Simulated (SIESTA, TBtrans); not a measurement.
# Transport through 13 atomic layers of AlAs(001), As-terminated, between Fe(100) leads (relaxed at zero bias, lead layers held), part 3 of 4

A study of how the conductance of 13 atomic layers of AlAs(001), As-terminated, between Fe(100) leads (relaxed at zero bias, lead layers held) changes with the level of theory. The current runs along the third cell vector; the first and last atoms are layers of the leads.

SIESTA 5.4.2 and TBtrans 5.4.2; PBE, numerical atomic orbitals (DZP), PseudoDojo norm-conserving files converted to PSML; other levels are named step by step (the session's first sound run).

So far. Step 3 (One principal layer of the lead): SIESTA lists orbital radii in bohr. The longest on the lead's atoms, 6.58 bohr, is 3.48 Å, so two such orbitals overlap up to 6.96 Å; the nearest atoms of layers two apart are 10.11 Å apart. The projectors of the pseudopotentials let the Hamiltonian reach a little farther than the overlap. Step 4 (The junction at zero bias, case PBE, DZP, periodic): This run is periodic; the leads' self-energies come in only at the next step.

## (5) T(E) at 0 V, case PBE, DZP, periodic

This step: PBE, numerical atomic orbitals (DZP), PseudoDojo norm-conserving files converted to PSML; Hamiltonian of the periodic cell between leads' self-energies (TBtrans 5.4.2).

T(E) comes from the Green function of the saved Hamiltonian with both leads attached, energy by energy.

TBT.fdf reads:

```
TS.Voltage 0 eV
TBT.HS DEV.TSHS
%block TBT.k
  8 0 0 0.0
  0 8 0 0.0
  0 0 1 0.0
%endblock TBT.k
%block TBT.Contour.line
  from -1.02 eV to 1.02 eV
  delta 0.04 eV
  method mid-rule
%endblock TBT.Contour.line
TBT.T.Bulk true
TBT.DOS.Gf true
TBT.T.Eig 3
TBT.Elecs.Eta 0.0001 eV
%include DEV.fdf
```

On the command line:

```bash
> OMP_NUM_THREADS=1 mpirun -n 4 tbtrans TBT.fdf > periodic.tbt0.out
```

Output:

```text
[set-up: chosen lines alone; mixer, timer, moment and ruler lines and repeats of a warning are left out throughout]
                           *  WELCOME TO TBtrans  *
reinit: Reading from file TBT.fdf
reinit: System Label: DEV
tbt: Number of transport k-points = 34
tbt: Electronic temperature (reference)             =  300.0000 K
tbt: No applied bias
tbt:           >> Electrodes <<
tbt: >> Left
tbt:   Chemical shift                               =    0.000000 eV
tbt:   Electronic temperature                       =  300.000000 K
tbt:   Electrode self-energy imaginary Eta          =  0.1000E-03 eV
tbt: >> Right
tbt:   Chemical shift                               =    0.000000 eV
tbt:   Electronic temperature                       =  300.000000 K
tbt:   Electrode self-energy imaginary Eta          =  0.1000E-03 eV
ts:              >> TBtrans contour <<
 Left principal cell is perfect!
 Right principal cell is perfect!
Region (23): [A]-device
  [ 13 -- 35 ]
  [ 1 -- 12 ]
  [ 13 -- 18 ]
  [ 36 -- 47 ]
  [ 28 -- 35 ]
Region (4): [TRI] device region
tbt: [memory] sum of electrode and sparse: 22.767 MB
tbt: Estimated file size of DEV.TBT_UP.nc: 5.672 MB
[...]
Currents (ensure entire Fermi function window):
Left -> Right, V [V] / I [A]:  0.00000     V /  0.00000     A
Left -> Right, V [V] / P [W]:  0.00000     V /  0.00000     W
[...]
tbt: Estimated file size of DEV.TBT_DN.nc: 5.672 MB
[...]
Currents (ensure entire Fermi function window):
Left -> Right, V [V] / I [A]:  0.00000     V /  0.00000     A
Left -> Right, V [V] / P [W]:  0.00000     V /  0.00000     W
```

Elapsed: 15 min, on 4 MPI ranks of Arm Neoverse V2, shared host; peak memory 0.35 GiB.

This step gave:

```
transmission of spin up   : 0.002532
transmission of spin down : 4.27e-4
open channels, spin up    : 4.151
open channels, spin down  : 1.904
conductance               : 0.001768 G₀
conductance per area      : 8.55e11 S/m²
```

Each spin. The transmission by energy, zero at the Fermi level:

| energy (eV) | up | down |
| --- | --- | --- |
| -1.000 | 0.00340 | 2.3e-4 |
| -0.920 | 0.00593 | 2.3e-4 |
| -0.880 | 0.00362 | 2.4e-4 |
| -0.800 | 0.00315 | 2.5e-4 |
| -0.720 | 0.00266 | 3.8e-4 |
| -0.640 | 0.00215 | 7.8e-4 |
| -0.600 | 0.00216 | 8.4e-4 |
| -0.520 | 0.00210 | 6.3e-4 |
| -0.440 | 0.00190 | 4.9e-4 |
| -0.360 | 0.00164 | 0.00697 |
| -0.320 | 0.00155 | 0.0114 |
| -0.240 | 0.00151 | 6.2e-4 |
| -0.160 | 0.00169 | 4.2e-4 |
| -0.120 | 0.00187 | 7.2e-4 |
| -0.040 | 0.00180 | 0.00144 |
| 0.000 | 0.00253 | 4.3e-4 |
| 0.040 | 0.00174 | 0.00375 |
| 0.120 | 0.00188 | 4.3e-4 |
| 0.160 | 0.00179 | 0.00245 |
| 0.240 | 0.00282 | 5.0e-4 |
| 0.320 | 0.00305 | 6.0e-4 |
| 0.360 | 0.00283 | 8.0e-4 |
| 0.440 | 0.00302 | 5.3e-4 |
| 0.520 | 0.00368 | 0.00465 |
| 0.600 | 0.00502 | 0.0167 |
| 0.640 | 0.00432 | 0.00435 |
| 0.720 | 0.00797 | 0.00132 |
| 0.800 | 0.0164 | 0.00199 |
| 0.880 | 0.0572 | 0.0574 |
| 0.920 | 0.121 | 0.0257 |
| 1.000 | 0.140 | 0.0258 |

At the mean Fermi level; k in fractions of b1, b2. Transmission by k, spin up:

| k1 | k2 | weight | t |
| --- | --- | --- | --- |
| -0.375 | 0 | 0.03125 | 0.00508 |
| -0.25 | 0 | 0.03125 | 0.00673 |
| -0.125 | 0 | 0.03125 | 6.73e-4 |
| 0 | 0 | 0.01562 | 0.03874 |
| 0.5 | 0 | 0.01562 | 0.004835 |
| -0.375 | 0.125 | 0.03125 | 2.09e-4 |
| -0.25 | 0.125 | 0.03125 | 3.83e-4 |
| -0.125 | 0.125 | 0.03125 | 0.001787 |
| 0 | 0.125 | 0.03125 | 6.78e-4 |
| 0.125 | 0.125 | 0.03125 | 0.001787 |
| 0.25 | 0.125 | 0.03125 | 3.83e-4 |
| 0.375 | 0.125 | 0.03125 | 2.09e-4 |
| 0.5 | 0.125 | 0.03125 | 1.17e-4 |
| -0.375 | 0.25 | 0.03125 | 2.57e-5 |
| -0.25 | 0.25 | 0.03125 | 7.54e-6 |
| -0.125 | 0.25 | 0.03125 | 3.83e-4 |
| 0 | 0.25 | 0.03125 | 0.006648 |
| 0.125 | 0.25 | 0.03125 | 3.83e-4 |
| 0.25 | 0.25 | 0.03125 | 7.54e-6 |
| 0.375 | 0.25 | 0.03125 | 2.57e-5 |
| 0.5 | 0.25 | 0.03125 | 2.45e-5 |
| -0.375 | 0.375 | 0.03125 | 1.40e-4 |
| -0.25 | 0.375 | 0.03125 | 2.60e-5 |
| -0.125 | 0.375 | 0.03125 | 2.11e-4 |
| 0 | 0.375 | 0.03125 | 0.00514 |
| 0.125 | 0.375 | 0.03125 | 2.11e-4 |
| 0.25 | 0.375 | 0.03125 | 2.60e-5 |
| 0.375 | 0.375 | 0.03125 | 1.40e-4 |
| 0.5 | 0.375 | 0.03125 | 7.66e-5 |
| -0.375 | 0.5 | 0.03125 | 7.78e-5 |
| -0.25 | 0.5 | 0.03125 | 2.47e-5 |
| -0.125 | 0.5 | 0.03125 | 1.14e-4 |
| 0 | 0.5 | 0.01562 | 0.004925 |
| 0.5 | 0.5 | 0.01562 | 0.05011 |

Mulliken DOS an atom, spin up over height of the atomic layer and energy from the Fermi level.

Ten even steps from '0' (0.00 states/eV) to '9' (2.57 states/eV), each cell a mean:
```
000000000000000000
000000000000000000
000000000000000000
000000000000000000
000000000000000000
000000000000000000
000000000000000000
001000000000001000
000000000000000001
100000000000000011
100000000000000012
100000000000000012
210000000000000123
210000000000000123
310000000000000123
310000000000000133
310000000000000133
310000000000000133
320000000000000233
420000000000000243
520000000000000256
941000000000000278
```
Columns: height of the atomic layer (Å) from 9.19 to 34.1 (not evenly spaced); rows upwards: energy from the Fermi level (eV) from -1 to 1.

At the mean Fermi level; k in fractions of b1, b2. Transmission by k, spin down:

| k1 | k2 | weight | t |
| --- | --- | --- | --- |
| -0.375 | 0 | 0.03125 | 4.67e-4 |
| -0.25 | 0 | 0.03125 | 3.88e-5 |
| -0.125 | 0 | 0.03125 | 1.28e-4 |
| 0 | 0 | 0.01562 | 1.92e-5 |
| 0.5 | 0 | 0.01562 | 0.001874 |
| -0.375 | 0.125 | 0.03125 | 6.63e-5 |
| -0.25 | 0.125 | 0.03125 | 2.64e-7 |
| -0.125 | 0.125 | 0.03125 | 1.94e-6 |
| 0 | 0.125 | 0.03125 | 1.27e-4 |
| 0.125 | 0.125 | 0.03125 | 1.94e-6 |
| 0.25 | 0.125 | 0.03125 | 2.64e-7 |
| 0.375 | 0.125 | 0.03125 | 6.63e-5 |
| 0.5 | 0.125 | 0.03125 | 1.21e-4 |
| -0.375 | 0.25 | 0.03125 | 2.28e-6 |
| -0.25 | 0.25 | 0.03125 | 3.03e-7 |
| -0.125 | 0.25 | 0.03125 | 2.68e-7 |
| 0 | 0.25 | 0.03125 | 3.34e-5 |
| 0.125 | 0.25 | 0.03125 | 2.68e-7 |
| 0.25 | 0.25 | 0.03125 | 3.03e-7 |
| 0.375 | 0.25 | 0.03125 | 2.28e-6 |
| 0.5 | 0.25 | 0.03125 | 8.12e-6 |
| -0.375 | 0.375 | 0.03125 | 0.002081 |
| -0.25 | 0.375 | 0.03125 | 2.50e-6 |
| -0.125 | 0.375 | 0.03125 | 6.41e-5 |
| 0 | 0.375 | 0.03125 | 3.96e-4 |
| 0.125 | 0.375 | 0.03125 | 6.41e-5 |
| 0.25 | 0.375 | 0.03125 | 2.50e-6 |
| 0.375 | 0.375 | 0.03125 | 0.002081 |
| 0.5 | 0.375 | 0.03125 | 0.001793 |
| -0.375 | 0.5 | 0.03125 | 0.001849 |
| -0.25 | 0.5 | 0.03125 | 9.60e-6 |
| -0.125 | 0.5 | 0.03125 | 8.04e-5 |
| 0 | 0.5 | 0.01562 | 0.001763 |
| 0.5 | 0.5 | 0.01562 | 0.004705 |

Mulliken DOS an atom, spin down over height of the atomic layer and energy from the Fermi level.

log10 of the mean of each cell in states/eV. Values, 12 rows by 16 columns:
```
-0.3 -0.3 -1.3 -1.3 -1.4 -1.5 -1.3 -1.3 -1.3 -1.5 -1.4 -1.3 -1.3 -0.4 -0.3 -0.3
-0.6 -0.4 -1.3 -1.6 -1.8 -1.8 -1.7 -1.8 -1.7 -1.9 -1.8 -1.6 -1.4 -0.4 -0.5 -0.4
-0.6 -0.2 -0.9 -1.1 -1.6 -1.8 -1.8 -1.8 -1.7 -1.8 -1.6 -1.2 -0.9 -0.3 -0.5 -0.5
-0.7 -0.3 -1.1 -1.4 -1.9 -2.2 -2.4 -2.5 -2.4 -2.3 -1.9 -1.5 -1.2 -0.4 -0.6 -0.7
 0.1  0.5 -0.4 -0.6 -1.1 -1.6 -2.0 -2.4 -2.3 -2.0 -1.6 -1.2 -0.8 -0.1 -0.3 -0.7
-0.3  0.1 -0.8 -1.1 -1.6 -2.0 -2.2 -2.5 -2.3 -2.1 -1.8 -1.2 -0.9  0.0 -0.3 -0.5
 0.1  0.2 -0.6 -0.8 -1.2 -1.6 -1.8 -2.1 -2.1 -2.0 -1.7 -1.3 -1.0 -0.1 -0.2 -0.5
-0.3 -0.3 -0.9 -1.2 -1.6 -2.0 -2.3 -2.4 -2.3 -2.0 -1.7 -1.3 -0.9 -0.4 -0.3 -0.3
-0.2 -0.3 -1.0 -1.3 -1.7 -2.0 -2.4 -2.6 -2.4 -2.1 -1.7 -1.3 -1.0 -0.3 -0.2 -0.2
-0.1 -0.1 -1.0 -1.3 -1.8 -2.2 -2.5 -2.7 -2.5 -2.3 -1.8 -1.4 -1.0 -0.2 -0.1  0.0
-0.1 -0.2 -1.1 -1.5 -2.0 -2.4 -2.7 -2.8 -2.7 -2.4 -2.0 -1.6 -1.2 -0.2  0.0  0.0
 0.0 -0.2 -1.2 -1.6 -2.0 -2.4 -2.6 -2.7 -2.7 -2.4 -2.1 -1.6 -1.2 -0.2  0.0  0.1
```
Columns: height of the atomic layer (Å) from 9.19 to 34.1 (not evenly spaced); rows upwards: energy from the Fermi level (eV) from -1 to 1.

Each spin. Table of open channels of the lead by energy, zero at the Fermi level:

| energy (eV) | up | down |
| --- | --- | --- |
| -1.000 | 5.86 | 4.54 |
| -0.920 | 5.67 | 4.90 |
| -0.880 | 5.58 | 5.72 |
| -0.800 | 5.20 | 5.10 |
| -0.720 | 4.96 | 5.23 |
| -0.640 | 5.02 | 5.47 |
| -0.600 | 4.90 | 5.10 |
| -0.520 | 4.71 | 3.98 |
| -0.440 | 4.46 | 3.67 |
| -0.360 | 4.28 | 3.36 |
| -0.320 | 4.28 | 3.04 |
| -0.240 | 4.59 | 2.40 |
| -0.160 | 4.21 | 2.09 |
| -0.120 | 4.34 | 2.03 |
| -0.040 | 3.96 | 1.90 |
| 0.000 | 4.15 | 1.90 |
| 0.040 | 4.03 | 1.84 |
| 0.120 | 3.17 | 1.78 |
| 0.160 | 2.86 | 1.47 |
| 0.240 | 2.23 | 1.34 |
| 0.320 | 2.24 | 1.47 |
| 0.360 | 2.02 | 1.47 |
| 0.440 | 1.95 | 1.66 |
| 0.520 | 2.17 | 1.81 |
| 0.600 | 2.17 | 2.31 |
| 0.640 | 2.17 | 2.31 |
| 0.720 | 2.17 | 2.31 |
| 0.800 | 2.17 | 2.56 |
| 0.880 | 2.17 | 2.81 |
| 0.920 | 2.17 | 3.18 |
| 1.000 | 2.17 | 3.99 |

Each spin; device region. The density of states by energy, zero at the Fermi level; read off at these points; values in states/eV:

| energy (eV) | up | down |
| --- | --- | --- |
| -1.000 | 20.7 | 9.23 |
| -0.960 | 16.1 | 9.64 |
| -0.880 | 12.0 | 10.7 |
| -0.840 | 10.4 | 10.2 |
| -0.800 | 9.53 | 9.30 |
| -0.720 | 8.80 | 9.38 |
| -0.680 | 8.77 | 9.90 |
| -0.640 | 8.38 | 9.88 |
| -0.560 | 7.78 | 8.05 |
| -0.520 | 7.76 | 7.74 |
| -0.440 | 7.20 | 6.39 |
| -0.400 | 7.00 | 6.82 |
| -0.360 | 7.10 | 7.26 |
| -0.320 | 7.56 | 7.79 |
| -0.280 | 6.54 | 5.92 |
| -0.240 | 6.33 | 4.78 |
| -0.200 | 5.92 | 4.90 |
| -0.120 | 5.60 | 8.09 |
| -0.080 | 5.12 | 23.9 |
| -0.040 | 4.65 | 7.89 |
| 0.000 | 4.54 | 7.79 |
| 0.040 | 3.85 | 10.8 |
| 0.080 | 3.40 | 9.73 |
| 0.120 | 3.63 | 6.08 |
| 0.200 | 2.43 | 8.80 |
| 0.240 | 3.36 | 4.63 |
| 0.280 | 3.55 | 4.90 |
| 0.320 | 4.02 | 40.7 |
| 0.360 | 2.33 | 3.61 |
| 0.400 | 1.99 | 4.45 |
| 0.440 | 1.88 | 3.24 |
| 0.520 | 1.85 | 4.52 |
| 0.560 | 1.98 | 5.43 |
| 0.640 | 2.29 | 6.68 |
| 0.680 | 1.74 | 3.89 |
| 0.720 | 1.75 | 4.04 |
| 0.800 | 1.84 | 3.99 |
| 0.840 | 1.97 | 4.32 |
| 0.880 | 2.30 | 5.19 |
| 0.920 | 2.52 | 5.04 |
| 0.960 | 2.34 | 5.92 |
| 1.000 | 2.43 | 7.22 |

The eigenchannel transmission by energy, zero at the Fermi level:

| energy (eV) | channel 1 up | channel 2 up | channel 3 up | channel 1 down | channel 2 down | channel 3 down |
| --- | --- | --- | --- | --- | --- | --- |
| -1.000 | 0.00283 | 5.0e-4 | 7.1e-5 | 1.9e-4 | 4.4e-5 | 2.1e-7 |
| -0.920 | 0.00536 | 5.0e-4 | 6.9e-5 | 2.0e-4 | 2.8e-5 | 2.1e-7 |
| -0.800 | 0.00268 | 4.1e-4 | 6.1e-5 | 2.3e-4 | 2.0e-5 | 3.1e-7 |
| -0.720 | 0.00227 | 3.4e-4 | 5.0e-5 | 3.6e-4 | 2.1e-5 | 6.3e-7 |
| -0.600 | 0.00186 | 2.7e-4 | 3.7e-5 | 8.3e-4 | 1.4e-5 | 1.1e-6 |
| -0.520 | 0.00182 | 2.5e-4 | 3.1e-5 | 6.1e-4 | 1.1e-5 | 1.2e-6 |
| -0.400 | 0.00153 | 2.1e-4 | 2.4e-5 | 0.00150 | 1.2e-5 | 1.6e-6 |
| -0.320 | 0.00134 | 1.9e-4 | 1.9e-5 | 0.0114 | 1.1e-5 | 1.7e-6 |
| -0.200 | 0.00137 | 1.8e-4 | 1.5e-5 | 5.7e-4 | 2.6e-5 | 1.8e-6 |
| -0.120 | 0.00171 | 1.5e-4 | 1.4e-5 | 6.6e-4 | 5.9e-5 | 1.1e-6 |
| 0.000 | 0.00233 | 1.9e-4 | 7.3e-6 | 3.6e-4 | 6.9e-5 | 8.4e-7 |
| 0.120 | 0.00164 | 2.4e-4 | 5.1e-6 | 4.3e-4 | 5.4e-6 | 2.1e-6 |
| 0.200 | 0.00158 | 2.7e-4 | 2.2e-6 | 0.0246 | 8.5e-6 | 3.2e-7 |
| 0.320 | 0.00269 | 3.6e-4 | 2.1e-6 | 5.7e-4 | 3.2e-5 | 2.1e-7 |
| 0.400 | 0.00246 | 4.2e-4 | 2.6e-7 | 9.4e-4 | 6.5e-5 | 1.6e-7 |
| 0.480 | 0.00273 | 5.3e-4 | 3.8e-7 | 2.1e-4 | 1.1e-4 | 2.3e-7 |
| 0.600 | 0.00430 | 7.2e-4 | 1.2e-6 | 0.0167 | 6.6e-6 | 6.9e-7 |
| 0.720 | 0.00695 | 0.00102 | 2.8e-6 | 0.00131 | 8.3e-6 | 1.8e-6 |
| 0.800 | 0.0152 | 0.00124 | 3.5e-6 | 0.00195 | 3.9e-5 | 3.2e-6 |
| 0.880 | 0.0465 | 0.0107 | 4.3e-6 | 0.0572 | 2.7e-4 | 5.4e-6 |
| 1.000 | 0.0933 | 0.0464 | 5.7e-6 | 0.0245 | 0.00124 | 3.4e-5 |

The conductance is 0.00177 G0. That is a thermal mean; T at the Fermi level itself gives 0.00148 G0, and T(E) is not smooth near it. The largest eigenchannels at the Fermi level pass 0.0023, 3.6e-4, 1.9e-4 and 6.9e-5 (means over the transverse mesh). By hand: With G0 = 2e²/h = 77.48 µS, G = 0.00177 × 77.48 µS = 0.137 µS, a resistance of 7.30 MΩ a cell. Per area that is a resistance of 1.17 Ω µm². The largest transmission for spin up lies at k = (0.50, 0.50), 0.050. The largest transmission for spin down lies at k = (0.50, 0.50), 0.0047.

## (6) The junction at zero bias, case basis SZP

This step: PBE, numerical atomic orbitals (SZP), PseudoDojo norm-conserving files converted to PSML; periodic run of the junction (SIESTA 5.4.2).

Changed here: basis SZP. A smaller basis is cheaper as a rule and a larger one more complete; the conductance shows what that is worth. The electrode was run again at this level first.

DEV.fdf reads:

```
SystemLabel DEV
NumberOfAtoms 47
NumberOfSpecies 3
%block ChemicalSpeciesLabel
  1 26 Fe
  2 33 As
  3 13 Al
%endblock ChemicalSpeciesLabel
LatticeConstant 1.0 Ang
%block LatticeVectors
  4.002224 0.000000 0.000000
  0.000000 4.002224 0.000000
  0.000000 0.000000 43.307556
%endblock LatticeVectors
AtomicCoordinatesFormat Ang
%block AtomicCoordinatesAndAtomicSpecies
  0.000000 0.000000 0.707500 1
  2.001112 2.001112 0.707500 1
  2.001112 0.000000 2.122500 1
  0.000000 2.001112 2.122500 1
  0.000000 0.000000 3.537500 1
  2.001112 2.001112 3.537500 1
  2.001112 0.000000 4.952500 1
  0.000000 2.001112 4.952500 1
  0.000000 0.000000 6.367500 1
  2.001112 2.001112 6.367500 1
  2.001112 0.000000 7.782500 1
  0.000000 2.001112 7.782500 1
  0.000000 0.000000 9.189630 1
  2.001112 2.001112 9.188332 1
  2.001112 0.000000 10.612933 1
  -0.000000 2.001112 10.654342 1
  0.000000 0.000000 12.210624 2
  2.001112 0.000000 13.720117 3
  2.001112 2.001112 15.143091 2
  0.000000 2.001112 16.599999 3
  0.000000 0.000000 18.049674 2
  2.001112 0.000000 19.498663 3
  2.001112 2.001112 20.945756 2
  0.000000 2.001112 22.393786 3
  0.000000 0.000000 23.843240 2
  2.001112 0.000000 25.292778 3
  2.001112 2.001112 26.750539 2
  0.000000 2.001112 28.172709 3
  0.000000 -0.000000 29.681641 2
  2.001112 0.000000 31.240078 1
  0.000000 2.001112 31.282334 1
  0.000000 0.000000 32.702354 1
  2.001112 2.001112 32.702972 1
  2.001112 0.000000 34.113250 1
  0.000000 2.001112 34.115860 1
  0.000000 0.000000 35.525056 1
  2.001112 2.001112 35.525056 1
  2.001112 0.000000 36.940056 1
  0.000000 2.001112 36.940056 1
  0.000000 0.000000 38.355056 1
  2.001112 2.001112 38.355056 1
  2.001112 0.000000 39.770056 1
  0.000000 2.001112 39.770056 1
  0.000000 0.000000 41.185056 1
  2.001112 2.001112 41.185056 1
  2.001112 0.000000 42.600056 1
  0.000000 2.001112 42.600056 1
%endblock AtomicCoordinatesAndAtomicSpecies
%block DM.InitSpin
  1 2.50
  2 2.50
  3 2.50
  4 2.50
  5 2.50
  6 2.50
  7 2.50
  8 2.50
  9 2.50
  10 2.50
  11 2.50
  12 2.50
  13 2.50
  14 2.50
  15 2.50
  16 2.50
  30 2.50
  31 2.50
  32 2.50
  33 2.50
  34 2.50
  35 2.50
  36 2.50
  37 2.50
  38 2.50
  39 2.50
  40 2.50
  41 2.50
  42 2.50
  43 2.50
  44 2.50
  45 2.50
  46 2.50
  47 2.50
%endblock DM.InitSpin
XC.Functional GGA
XC.Authors PBE
PAO.BasisSize SZP
PAO.EnergyShift 0.01 Ry
PAO.SplitNorm 0.15
Mesh.Cutoff 300 Ry
ElectronicTemperature 300 K
Spin polarized
MaxSCFIterations 200
SCF.MustConverge true
SCF.DM.Tolerance 0.0001
SCF.H.Tolerance 0.001 eV
SCF.Mixer.Method Pulay
SCF.Mixer.Weight 0.05
SCF.Mixer.History 10
WriteMullikenPop 1
%block kgrid.MonkhorstPack
  6 0 0 0.0
  0 6 0 0.0
  0 0 2 0.0
%endblock kgrid.MonkhorstPack
%block TS.Elecs
  Left
  Right
%endblock TS.Elecs
%block TS.Elec.Left
  HS ELEC.TSHS
  DM-init bulk
  chemical-potential Left
  semi-inf-direction -A3
  electrode-position 1
  bulk true
  Eta 0.0001 eV
  Out-of-core true
  tbt.Out-of-core false
%endblock TS.Elec.Left
%block TS.Elec.Right
  HS ELEC.TSHS
  DM-init bulk
  chemical-potential Right
  semi-inf-direction +A3
  electrode-position end -1
  bulk true
  Eta 0.0001 eV
  Out-of-core true
  tbt.Out-of-core false
%endblock TS.Elec.Right
%block TS.ChemPots
  Left
  Right
%endblock TS.ChemPots
%block TS.ChemPot.Left
  mu V/2
  contour.eq
    begin
      C-Left
      T-Left
    end
%endblock TS.ChemPot.Left
%block TS.Contour.C-Left
  part circle
  from -110.0 eV + V/2 to -10 kT + V/2
  points 40
  method g-legendre
%endblock TS.Contour.C-Left
%block TS.Contour.T-Left
  part tail
  from prev to inf
  points 10
  method g-fermi
%endblock TS.Contour.T-Left
%block TS.ChemPot.Right
  mu -V/2
  contour.eq
    begin
      C-Right
      T-Right
    end
%endblock TS.ChemPot.Right
%block TS.Contour.C-Right
  part circle
  from -110.0 eV - V/2 to -10 kT - V/2
  points 40
  method g-legendre
%endblock TS.Contour.C-Right
%block TS.Contour.T-Right
  part tail
  from prev to inf
  points 10
  method g-fermi
%endblock TS.Contour.T-Right
TS.Elecs.Neglect.Principal true
TS.Contours.Eq.Pole 2.5 eV
%block TS.Contours.nEq
  neq
%endblock TS.Contours.nEq
%block TS.Contour.nEq.neq
  part line
  from -|V|/2 - 5 kT to |V|/2 + 5 kT
  delta 0.02 eV
  method mid-rule
%endblock TS.Contour.nEq.neq
Diag.ParallelOverK true
SaveElectrostaticPotential true
DM.UseSaveDM true
SolutionMethod diagon
TS.HS.Save true
```

On the command line:

```bash
> OMP_NUM_THREADS=1 mpirun -n 4 siesta DEV.fdf > szp.scf0.out
```

Output:

```text
[...]
initatomlists: Number of atoms, orbitals, and projectors:     47   594   846
siesta: k-grid: Number of k-points = 46
Attempting to read DM from file... Failed...
InitMesh: MESH = 48 x 48 x 480 = 1105920
[...]
iscf     Eharris(eV)        E_KS(eV)     FreeEng(eV)     dDmax    Ef(eV) dHmax(eV)
[...]
scf:   57  -136482.443932  -136482.443925  -136482.531795  0.000169 -3.894777  0.001417
   scf:   58  -136482.443938  -136482.443931  -136482.531797  0.000210 -3.894770  0.000807
   scf:   59  -136482.443942  -136482.443936  -136482.531798  0.000067 -3.894750  0.001221
   scf:   60  -136482.443937  -136482.443937  -136482.531798  0.000063 -3.894757  0.000881
[...]
SCF Convergence by DM+H criterion
max |DM_out - DM_in|         :     0.0000628053
max |H_out - H_in|      (eV) :     0.0008813691
SCF cycle converged after 60 iterations
siesta:         Total = -136482.443937
siesta:         Fermi =      -3.894757
Job completed
```

Wall time 22 min (4 MPI ranks); peak memory 1.7 GiB.

Numbers from this step:

```yaml
free_energy: -136482.5318 eV
fermi_energy: -3.895 eV
orbitals: 594
```

Mulliken moment by element, in μB:

| element | atoms | mean | spread (r.m.s.) | least | largest |
| --- | --- | --- | --- | --- | --- |
| Fe | 34 | 2.23 | 0.20 | 2.11 | 2.77 |
| As | 7 | -0.03 | 0.05 | -0.10 | 0.01 |
| Al | 6 | 0.01 | 0.02 | 0.00 | 0.04 |

The atoms farthest from the mean of their element:

| atom | x, y, z (Å) | Mulliken moment (μB) |
| --- | --- | --- |
| Fe15 | 2.00, 0.00, 10.61 | 2.77 |
| Fe31 | 0.00, 2.00, 31.28 | 2.77 |
| Fe16 | 0.00, 2.00, 10.65 | 2.73 |
| Fe30 | 2.00, 0.00, 31.24 | 2.73 |
| Fe33 | 2.00, 2.00, 32.70 | 2.36 |
| Fe37 | 2.00, 2.00, 35.53 | 2.11 |
| Fe14 | 2.00, 2.00, 9.19 | 2.36 |
| Fe3 | 2.00, 0.00, 2.12 | 2.11 |

The largest force on an atom between the electrode layers is 0.31 eV/Å.

[end of part 3 of 4]

[Logs are printed without paths, hosts, clocks, repeated set-up lines and the standing remarks that a program may print on its own settings, such as how far it seeks lower states.]

[Hosts, paths, dates, database ids (printed as entryN), source tags and the programs' standing remarks are cut or masked in the printed files.]

[The hand estimate by Mott's formula is printed only where it lies within 25 % of the full integral.]
